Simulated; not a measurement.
# Electron–phonon scattering in CeBRh3 (Pm-3m), part 2 of 3

Aim: how strongly do electrons couple to phonons in CeBRh3 (Pm-3m), and what resistivity does that give?

DFT PBEsol, scalar-relativistic, plane waves, PAW, the trivalent lanthanide norm-conserving with 4f in the core; PAW set nc+soft_1.

So far. Step 2 (Relaxing cell and atoms): The largest force is now zero by symmetry and the largest stress component 0.033 GPa, small enough for phonons. The relaxed cell has a = 4.232 Å (conventional setting).

## 3. Coupling and resistivity: q 2×2×2, k 4×4×4, scattering 8×8×8

The cheapest meshes give a first estimate and the cost of a run.

File input.yaml:

```yaml
crystal:
  lattice:
    - [4.2315271803, 0.0, 0.0]
    - [0.0, 4.2315271803, 0.0]
    - [0.0, 0.0, 4.2315271803]
  atoms:
    - { symbol: Ce, position: [0.0, 0.0, 0.0] }
    - { symbol: B, position: [0.5, 0.5, 0.5] }
    - { symbol: Rh, position: [0.0, 0.5, 0.5] }
    - { symbol: Rh, position: [0.5, 0.0, 0.5] }
    - { symbol: Rh, position: [0.5, 0.5, 0.0] }
kpoints:
  mp_grid: { grid: [4, 4, 4] }
hamiltonian:
  xc: pbesol
  pseudopotentials:
    kind: paw
    paw:
      Ce: "pseudopotentials/pbe/nc/lanthanide_3plus/Ce.nc.paw"
      folder: soft_1
    xc_functional: pbe
scf:
  occupations: { method: methfessel_paxton, width: 0.2 }
output:
  eigenvalues: true
phonons:
  method: dfpt
  qmesh: [2, 2, 2]
  temperatures: { t_max: 1000, t_step: 50 }
  qpath:
    path:
      - [[0.0, 0.0, 0.0], [0.0, 0.5, 0.0], [0.5, 0.5, 0.0], [0.0, 0.0, 0.0], [0.5, 0.5, 0.5], [0.0, 0.5, 0.0]]
      - [[0.5, 0.5, 0.5], [0.5, 0.5, 0.0]]
    npoints: 10
  electrical_resistivity:
    mesh: [8, 8, 8]
    temperatures: [20.0, 50.0, 80.0, 100.0, 150.0, 200.0, 273.0, 300.0, 400.0, 500.0, 600.0, 800.0]
  superconductivity: { mesh: [8, 8, 8], eliashberg_equations: false }
  electron_occupations: "off"
```

The run is started by

```sh
$ dft run input.yaml --threads 8 --pin off --max-ram 20480MiB --backend cpu --events-out ev --progress --plain --runs-dir out
```

Numbers of over 12 decimals in the logs are rounded to 6 here.

Output:

```text
[...]
Crystal: 5 atoms, lattice volume = 75.769 Å³
Basis set: ecut = 653.07327 eV, 2897 PW (Γ), exchange–correlation on 72×72×72 points (8 copies of the dense FFT grid, shifted against one another)
Bands: 39, of which v1, the nominal top of the filled ones, is band 33 counted from 1 (32 counted from 0)
Symmetry: 48 space group operations
k-points: 10 of 64
[...]
SCF iter   1: F=—  HF=-20150.962533 eV  |F-HF|=—  |Δ(HF+E_count)|=         —  Δρ=2.04e-1  dr2=4.78e1  ethr=3.10e-3  ⟨swp⟩=5.2  Hψ=1249  notcnv=0
[...]
SCF iter  11: F=-20142.757907 eV  HF=-20142.757907 eV  |F-HF|=1.09e-11  |Δ(HF+E_count)|=  1.09e-11  S|Δr|=    0.00e0  Δρ=6.16e-8  dr2=3.01e-12  ethr=1.00e-12  ⟨swp⟩=9.8  Hψ=1879  notcnv=0
SCF 1 converged in 11 iterations: F = -20142.757907 eV  dr2 = 3.01e-12
[...]
phonons: the bands overlap, so this run is a metal and interpolates without the dipole-dipole term. If the crystal is really an insulator or semiconductor, its LO-TO splitting is missing
NSCF: frozen V_eff on 10 k-points
[...]
DFPT response loops at q = (0, 0, 0) (fractional): preconditioner auto → Kerker (q_TF=auto, 2.659 Å⁻¹) (partly filled bands, converged f_vac=0.000); β = 1.00, the filter's whole step (`scf.mixing.beta` (0.50) is not read by the response loops under this deck's `scf.mixing.preconditioner`; to damp them name `kerker` or `kerker_dos`, under which they read `scf.mixing.beta`, and type it under 1.00, their step now; both keys bind the ground state too); Broyden in place of MSR1
[...]
SCF iter   1: F=—  HF=-20150.962533 eV  |F-HF|=—  |Δ(HF+E_count)|=         —  Δρ=2.04e-1  dr2=4.78e1  ethr=3.10e-3  ⟨swp⟩=5.2  Hψ=1249  notcnv=0
[...]
SCF iter  11: F=-20142.757907 eV  HF=-20142.757907 eV  |F-HF|=3.64e-12  |Δ(HF+E_count)|=  1.09e-11  S|Δr|=    0.00e0  Δρ=6.14e-8  dr2=2.97e-12  ethr=1.00e-12  ⟨swp⟩=3.0  Hψ=879  notcnv=0
SCF 2 converged in 11 iterations: F = -20142.757907 eV  dr2 = 2.97e-12
[...]
SCF converged after 11 iterations
Stability not checked: this state was not tested for a lower state beside it, because cold or Methfessel-Paxton smearing, or corrected tetrahedra, fill the levels in a way that the test cannot read (fill_not_monotonic; see scf.lower_state_search)
Free energy (F): -20142.757907 eV
[...]
Internal energy: -20142.766269 eV  (E = F + TS)
E sigma→0 (E₀):  -20142.759998 eV
Entropy (-TS):   0.008362 eV (1.672 meV/atom)
Fermi energy:    17.836769 eV
[...]
--- Band table (eV; the first three rows and the last of 10) ---
  k-point 0: bands = [... 29 lower, 17.3645, 17.3645, 18.0994, 18.1220, 18.1220, 18.1220, 21.5293, 21.5293, ... 2 higher]
  k-point 1: bands = [... 29 lower, 16.6741, 17.4726, 17.6861, 18.1231, 19.2607, 19.2607, 21.2832, 22.3034, ... 2 higher]
  k-point 2: bands = [... 29 lower, 16.8537, 16.8537, 17.1339, 18.1241, 19.5553, 19.5553, 20.9968, 21.6368, ... 2 higher]
  k-point 9: bands = [... 29 lower, 17.9565, 17.9565, 17.9565, 19.9006, 19.9006, 19.9006, 20.6579, 20.6579, ... 2 higher]
--- Phonons (Γ-DFPT): 4 representative perturbations + reference (Σ response iterations 17) ---
  ASR residual: 4.536e-5 → 0.000e0 eV/Å²; symmetrization residual: 9.572e-7 eV/Å²
  ASR residual per site (eV/Å²): 1.08e-5 4.43e-6 4.54e-5 4.54e-5 4.54e-5
  Γ frequencies (cm⁻¹): 0.00 0.00 0.00 92.46 92.46 92.46 154.09 154.09 154.09 172.07 172.07 172.07 483.23 483.23 483.23
--- Phonons (arbitrary-q DFPT): 4 irreducible q on the 2×2×2 mesh ---
  q = [0.0000, 0.0000, 0.0000] (star 1, of the zone-centre solve; hermiticity 1.49e-7, symmetrization 2.82e-12): -0.00 0.00 0.00 92.46 92.46 92.46 154.09 154.09 154.09 172.07 172.07 172.07 483.23 483.23 483.23
  q = [0.0000, 0.0000, -0.5000] (star 3, 9 solved perturbations in 216 linear systems a pass and spin channel, the states on 27 of 64 k-point pairs; hermiticity 1.33e-7, symmetrization 2.71e-10): 89.30 89.30 89.31 89.31 142.37 142.37 149.42 159.13 160.14 166.60 166.60 193.13 487.22 487.22 608.24
[...]
sum rule: each row above includes the acoustic sum rule's correction from the zone centre's row sums; it moved no ω² by more than (0.35 cm⁻¹)²
  mesh force constants: q→R imaginary residual 1.01e-17; ASR residual 4.536e-5 → 0.000e0 eV/Å²; symmetrization residual 8.882e-15 eV/Å²
  interpolated dispersion: 62 rows × 15 modes
  density of states and harmonic sums: on the 16×16×16 q-mesh, interpolated from the force constants of a 2×2×2 supercell (no non-analytic term)
  largest difference from the sums on the solved wave vectors: F 5.84e-2 eV, S 9.07e-5 and C_V 3.22e-5 eV/K
  zero-point energy: 0.206720 eV/cell   skipped modes (ω ≤ 0): 3   left out of the sums: 4.88e-5 of the cell's modes: C_V's classical limit lies that fraction below 3 k_B per atom; for a crystal, a wire or a layer, F and S can be off by more, and a phonons.interpolated_qmesh denser along its periods is the remedy for the sampling
--- Electrical resistivity: potentials and phonons of a 2×2×2 supercell ---
  scattering by harmonic phonons alone, with no dipole-dipole term; scattering by other electrons, impurities, surfaces and spin disorder is left out, and so is spin–orbit coupling
  the resistivity is that of a variational response, whose dependence on the energy is improved iteratively
  at the Fermi level of each mesh (of a tensor a third of its trace):
           mesh   spin    states/(eV spin)  plasma energy (eV)         λ      λ_tr    ħω_log (meV)
          8×8×8                     2.0491              4.0253    0.2596    0.2783          16.923
          4×4×4                     1.2315              2.9325    0.1893    0.1923          17.002
  resistivity on the deck's mesh, µΩ·cm:
     T (K)       trace/3  mesh converged            xx            yy            zz    lowest order   relaxation time
     20.00     2.1560e-2              no     2.1560e-2     2.1560e-2     2.1560e-2       4.4237e-2         2.2564e-2
     50.00     9.6723e-1              no     9.6722e-1     9.6723e-1     9.6723e-1        1.2637e0         9.2183e-1
     80.00      3.0979e0              no      3.0979e0      3.0979e0      3.0979e0        3.4571e0          2.8907e0
    100.00      4.6550e0              no      4.6550e0      4.6550e0      4.6550e0        5.0005e0          4.3282e0
    150.00      8.4588e0              no      8.4588e0      8.4588e0      8.4588e0        8.8208e0          7.8580e0
    200.00      1.2151e1              no      1.2151e1      1.2151e1      1.2151e1        1.2585e1          1.1301e1
    273.00      1.7441e1              no      1.7441e1      1.7441e1      1.7441e1        1.8029e1          1.6249e1
    300.00      1.9369e1              no      1.9369e1      1.9369e1      1.9369e1        2.0033e1          1.8053e1
    400.00      2.6318e1              no      2.6318e1      2.6318e1      2.6318e1        2.7408e1          2.4582e1
    500.00      3.2842e1              no      3.2842e1      3.2842e1      3.2842e1        3.4715e1          3.0621e1
    600.00      3.8765e1              no      3.8765e1      3.8765e1      3.8765e1        4.1974e1          3.6070e1
    800.00      4.8428e1              no      4.8428e1      4.8428e1      4.8428e1        5.6382e1          4.4691e1
  mean free path at 20 K (of a tensor a third of its trace): 11867 nm by what each carries, 5868 by the Fermi surface alone
  Hall coefficient in a weak field at 20 K (a third of the trace): 8.261e-10 m³/C (as a tensor it moves by 35.5 % between the two finest meshes); by each state's relaxation time: 8.639e-10 m³/C; by a constant relaxation time: 4.851e-10 m³/C
[...]
the resistivity times a path that all electrons share, by the Fermi surface of the deck's mesh alone (a third of the trace): 1.265e-15 Ω·m²
  not converged in the mesh (λ; λ_tr; the resistivity at 20 K by 9.61 %; the resistivity at 50 K by 15.32 %; the resistivity at 80 K by 20.96 %; the resistivity at 100 K by 22.13 %; the resistivity at 150 K by 21.89 %; the resistivity at 200 K by 20.84 %; the resistivity at 273 K by 20.62 %; the resistivity at 300 K by 20.81 %; the resistivity at 400 K by 22.26 %; the resistivity at 500 K by 25.18 %; the resistivity  [...]
  vibrations of 8 cells: unjudged by the run; compare a larger repeat
  the changes of the potential over all sites missed a rigid shift's by 0.00 % (the site terms' by 0.04 %)
  between the force constants' wavevectors the phonons are obtained by Fourier interpolation alone: phonons.electron_occupations is off
--- Superconductivity: potentials and phonons of a 2×2×2 supercell ---
  pairing by harmonic phonons, in the closed forms alone; spin fluctuations are left out, and so is spin–orbit coupling
           mesh         λ    ħω_log (meV)  μ* declared at (meV)
          8×8×8    0.2596          16.923               25.412
          4×4×4    0.1893          17.002               23.656
  λ by the species' shares of the modes' patterns: Ce 0.0577, B 0.0237, Rh 0.1781
  transition temperature on the deck's mesh (K), isotropic and anisotropic, restricted to the Fermi surface (FSR) and over the full bandwidth (FBW), and the last with the density of states resolved in a narrower window:
        μ*   McMillan   Allen–Dynes      iso. FSR      iso. FBW    aniso. FSR    aniso. FBW  narrow window
      0.08      0.063         0.064             -             -             -             -              -
      0.10      0.018         0.018             -             -             -             -              -
      0.12      0.003         0.003             -             -             -             -              -
      0.13      0.001         0.001             -             -             -             -              -
      0.14      0.000         0.000             -             -             -             -              -
      0.16      0.000         0.000             -             -             -             -              -
      0.20      0.000         0.000             -             -             -             -              -
  not judged without the Eliashberg equations: between neighbouring meshes, the two finest first, λ moves by 27.06 %
  vibrations of 8 cells: unjudged by the run; compare a larger repeat
[...]
```

Run time: 96 s. Hardware: 8 threads of Arm Neoverse V1, shared host; peak memory 1.5 GiB; 11 min of CPU time.

Numbers from this step:

| Property | Result |
| --- | --- |
| zero point energy | 0.2067 eV/cell |
| share of imaginary modes in the plain interpolation between solved wavevectors | 0 |
| highest frequency, solved or plainly interpolated | 619.8 cm⁻¹ |
| Debye temperature (second moment) | 517 K |
| resistivity at 300 K | 19.37 μΩ cm |
| coupling constant λ | 0.2596 |
| density of states at the Fermi level | 2.049 states/eV a spin and cell |
| log mean phonon energy ħω_log | 16.92 meV |
| transport coupling constant λ_tr | 0.2783, 0.2783, 0.2783 (xx, yy, zz) |
| Drude plasma energy | 4.025, 4.025, 4.025 eV (xx, yy, zz) |
| resistivity times mean free path | 12.65, 12.65, 12.65 × 10⁻¹⁶ Ω m² (xx, yy, zz) |
| second-moment phonon energy ħω₂ | 25.41 meV |

Resistivity, by row:

```csv
T (K),ρ_xx (μΩ cm),ρ_yy,ρ_zz,"ρ by Ziman's lowest order, mean","ρ by relaxation times, mean",within 2 % of the coarser mesh
20,0.02156,0.02156,0.02156,0.04424,0.02256,no
50,0.9672,0.9672,0.9672,1.264,0.9218,no
80,3.098,3.098,3.098,3.457,2.891,no
100,4.655,4.655,4.655,5.001,4.328,no
150,8.459,8.459,8.459,8.821,7.858,no
200,12.15,12.15,12.15,12.58,11.3,no
273,17.44,17.44,17.44,18.03,16.25,no
300,19.37,19.37,19.37,20.03,18.05,no
400,26.32,26.32,26.32,27.41,24.58,no
500,32.84,32.84,32.84,34.72,30.62,no
600,38.77,38.77,38.77,41.97,36.07,no
800,48.43,48.43,48.43,56.38,44.69,no
```

By its own test the run is not converged in the mesh. λ = 0.260 and 19.4 μΩ cm at 300 K. The run's own test puts 21 % between its two finest meshes on the component of the resistivity at 300 K that moves most, so it is not converged. By the run's own test λ moves by 27 % between its two finest scattering meshes.

## 4. Electron–phonon run: q 2×2×2, k 6×6×6, scattering 8×8×8

The next rung changes the k mesh of the density and its response; the phonon self-energy between the q points, now taken in.

input.yaml: that of step 3 with these lines changed.

```diff
@@ -12,3 +12,3 @@
 kpoints:
-  mp_grid: { grid: [4, 4, 4] }
+  mp_grid: { grid: [6, 6, 6] }
 hamiltonian:
@@ -37,3 +37,2 @@
     temperatures: [20.0, 50.0, 80.0, 100.0, 150.0, 200.0, 273.0, 300.0, 400.0, 500.0, 600.0, 800.0]
-  superconductivity: { mesh: [8, 8, 8], eliashberg_equations: false }
-  electron_occupations: "off"
+  superconductivity: { mesh: [8, 8, 8] }
```

Output:

```text
[...]
Crystal: 5 atoms, lattice volume = 75.769 Å³
Basis set: ecut = 653.07327 eV, 2897 PW (Γ), exchange–correlation on 72×72×72 points (8 copies of the dense FFT grid, shifted against one another)
Bands: 39, of which v1, the nominal top of the filled ones, is band 33 counted from 1 (32 counted from 0)
Symmetry: 48 space group operations
k-points: 20 of 216
[...]
not converged in the mesh (λ): between neighbouring meshes, the two finest first, λ moves by 25.18 % and the anisotropic transition temperature over the full bandwidth at μ* = 0.13 by nothing (neither mesh has one); converged means that the two finest part by at most 2.00 % and 5.00 %
  vibrations of 8 cells: unjudged by the run; compare a larger repeat
[...]
[key lines of the parts left out:]
SCF converged after 11 iterations
Free energy (F): -20142.711101 eV
Fermi energy:    17.897375 eV
```

Run time: 4.1 min. Hardware: 8 threads; peak memory 3.5 GiB.

Numbers from this step:

* zero point energy: 0.2029 eV/cell
* highest frequency, solved or plainly interpolated: 602.7 cm⁻¹
* Debye temperature (second moment): 509 K
* resistivity at 300 K: 20.17 μΩ cm
* coupling constant λ: 0.2638
* density of states at the Fermi level: 2.028 states/eV a spin and cell
* log mean phonon energy ħω_log: 15.63 meV
* transport coupling constant λ_tr: 0.2891, 0.2891, 0.2891 (xx, yy, zz)
* Drude plasma energy: 4.032, 4.032, 4.032 eV (xx, yy, zz)
* resistivity times mean free path: 12.71, 12.71, 12.71 × 10⁻¹⁶ Ω m² (xx, yy, zz)
* second-moment phonon energy ħω₂: 23.24 meV

By its own test the run is not converged in the mesh. λ = 0.264 and 20.2 μΩ cm at 300 K, against 0.260 and 19.4 in the run with q 2×2×2, k 4×4×4, scattering 8×8×8 (+1.6 % and +4.1 %). The run's own test puts 24 % between its two finest meshes on the component of the resistivity at 300 K that moves most, more than that change; on the next coarser mesh the mean ρ changes by +7.2 % between the two runs, against +4.1 % on the finest. By the run's own test λ moves by 25 % between its two finest scattering meshes.

[end of part 2 of 3]

[Logs are printed without paths, hosts, clocks, repeated set-up lines and the standing remarks that a program may print on its own settings, such as how far it seeks lower states.]

[Hosts, paths, dates, database ids (printed as entryN), source tags and the programs' standing remarks are cut or masked in the printed files.]
